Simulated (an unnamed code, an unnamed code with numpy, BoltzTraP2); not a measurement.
## NaLiCl2 (invented, alpha-NaFeO2 type): |S| of electrons against n = N_ionised, fitted and tested on a withheld row

System: NaLiCl2 (invented, alpha-NaFeO2 type), 1 Li, 1 Na and 2 Cl in the cell, space group R-3m. Cell as run: a = 6.586, b = 6.586, c = 6.586 Å, angles 33.2, 33.2, 33.2°, 4 atoms. From the study “NaLiCl2 (invented, alpha-NaFeO2 type): polar coupling, polarons and model mobilities”.

Method: DFT PBEsol, scalar-relativistic, plane waves, PAW (unnamed code). Settings shared by all rows: cutoff 420 eV. The relaxation-time mobilities include in-scattering, computed again from the inputs after a first pass without it. The continuum model cannot tell whether a carrier traps itself on a few atoms, as holes do in many halides and oxides. Two models stand side by side: the polaron model dresses the carrier and counts polar modes alone, while the relaxation-time model keeps the bare mass and adds acoustic and impurity scattering, so their mobilities need not agree. Hellwarth's formula also reads low where kT is well under the phonon energy, by about 3kT/2ħω. These are closed-form models on parabolic, isotropic bands, good for trends.

Parabolic valleys; elastic rates added, polar scattering with in-scattering (Rode's ladder).

The table, with one value held back:

| n = N_ionised (cm⁻³) | \|S\| of electrons (μV/K) |
| --- | --- |
| 1.000e15 | 934 |
| 1.000e16 | ? |
| 1.000e17 | 541 |
| 1.000e18 | 351 |
| 1.000e19 | 179 |
| 1.000e20 | 60 |

Q: What |S| of electrons should the row at n = N_ionised = 1.000e16 cm⁻³ hold? Fit a suitable law to the other rows.

**Law.** For a non-degenerate semiconductor the Seebeck coefficient moves by (k/e) ln 10 = 198 μV/K for each decade of carriers, a straight line in log10 n. Only rows with |S| over 200 μV/K (a picked bound, near the onset of degeneracy) and past any maximum of |S| are used. In symbols, S = c0 + c1 log10 n, with |S| of electrons in μV/K.

**Fit.** Least squares on 3 rows: the means are 16.6667 for log10 n and 608.667 for the value; the sums about the means are Sxx = 4.66667 and Sxy = -908.333. So c1 = Sxy/Sxx = -194.64 and c0 = 608.667 − c1 × 16.6667 = 3852.71.

| n = N_ionised (cm⁻³) | log10 n | computed | fit | computed − fit |
| --- | --- | --- | --- | --- |
| 1.000e15 | 15 | 934 | 933.1 | 0.9 |
| 1.000e17 | 17 | 541 | 543.8 | -2.8 |
| 1.000e18 | 18 | 351 | 349.2 | 1.8 |

The slope is -195 μV/K a decade, 98 % of the non-degenerate 198.

**Prediction.** At n = N_ionised = 1.000e16 cm⁻³, log10 n = 16, so the law predicts 738.5 μV/K. The computed value is 737 μV/K, 1.5 below the prediction (0.2 % of it). The row lies between fitted rows, so this is an interpolation.

Wall times in the study that this comes from, which may hold more runs than are used here (PBEsol, NaLiCl2, 4 atoms), all on 2 threads of Arm Neoverse V2, shared host:

| program | run | k-mesh | cutoff | dense mesh | runs | wall time |
| --- | --- | --- | --- | --- | --- | --- |
| unnamed code | SCF | 6×6×6 | 420 eV | – | 1 | 1.1 s |
| unnamed code | cell relaxation | 9×9×9 | 420 eV | – | 2 | 5.4 to 16 s each |
| unnamed code | SCF, dense-mesh levels and bands, from a saved state | 9×9×9 | 420 eV | 18×18×18 | 1 | 14 s |
| unnamed code | SCF and states at listed k-points, from a saved state | 9×9×9 | 420 eV | – | 3 | 3.1 to 6.1 s each |
| BoltzTraP2 | BoltzTraP2 interpolation and integration | – | – | 18×18×18 | 1 | 7.1 s |
| unnamed code | relaxation of atoms and states at listed k-points | 6×6×6 | 420 eV | – | 6 | 2.7 to 7.3 s each |
| unnamed code | relaxation of atoms | 6×6×6 | 420 eV | – | 1 | 1.6 s |
| unnamed code | DFPT phonons | 9×9×9 | 420 eV | – | 1 | 2.8 min |

[Hosts, paths, dates, database ids (printed as entryN), source tags and the programs' standing remarks are cut or masked in the printed files.]
